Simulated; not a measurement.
Entries from a set of simulations; values are calculated unless marked as measured.

```
Mo wire along [100], 21 atoms a period: bands along the axis
1.0
    16.28000    0.00000    0.00000
     0.00000   16.28000    0.00000
     0.00000    0.00000    3.11890
Mo
21
Direct
  0.30795 0.30795 0.00000
  0.30475 0.50000 0.00000
  0.30795 0.69205 0.00000
  0.50000 0.30475 0.00000
  0.50000 0.50000 0.00000
  0.50000 0.69525 0.00000
  0.69205 0.30795 0.00000
  0.69525 0.50000 0.00000
  0.69205 0.69205 0.00000
  0.22237 0.40312 0.50000
  0.22237 0.59688 0.50000
  0.40312 0.22237 0.50000
  0.40354 0.40354 0.50000
  0.40354 0.59646 0.50000
  0.40312 0.77763 0.50000
  0.59688 0.22237 0.50000
  0.59646 0.40354 0.50000
  0.59646 0.59646 0.50000
  0.59688 0.77763 0.50000
  0.77763 0.40312 0.50000
  0.77763 0.59688 0.50000
# method: DFT PBE, plane waves, PAW; relaxation of a wire's period; PAW set soft_1 (and 1 further level or step)
# program: unnamed code
# settings of one run: cutoff 420 eV, 1×1×26 k-mesh, Fermi-Dirac occupations, smearing width 0.05 eV, PAW set soft 1
# cost: 2 runs, 9.2 min in all on 4 threads of Intel Xeon Platinum 8259CL at 2.50GHz (Skylake/Cascade Lake), shared host (the runs of this entry)
# notes: Values taken over the cell’s volume include its vacuum.
# cell length, PBE: 3.119 Å
# ballistic conductance by band crossings, a lower bound, PBE: 12 G₀
```

[Logs are printed without paths, hosts, clocks, repeated set-up lines and the standing remarks that a program may print on its own settings, such as how far it seeks lower states.]

[Hosts, paths, dates, database ids (printed as entryN), source tags and the programs' standing remarks are cut or masked in the printed files.]
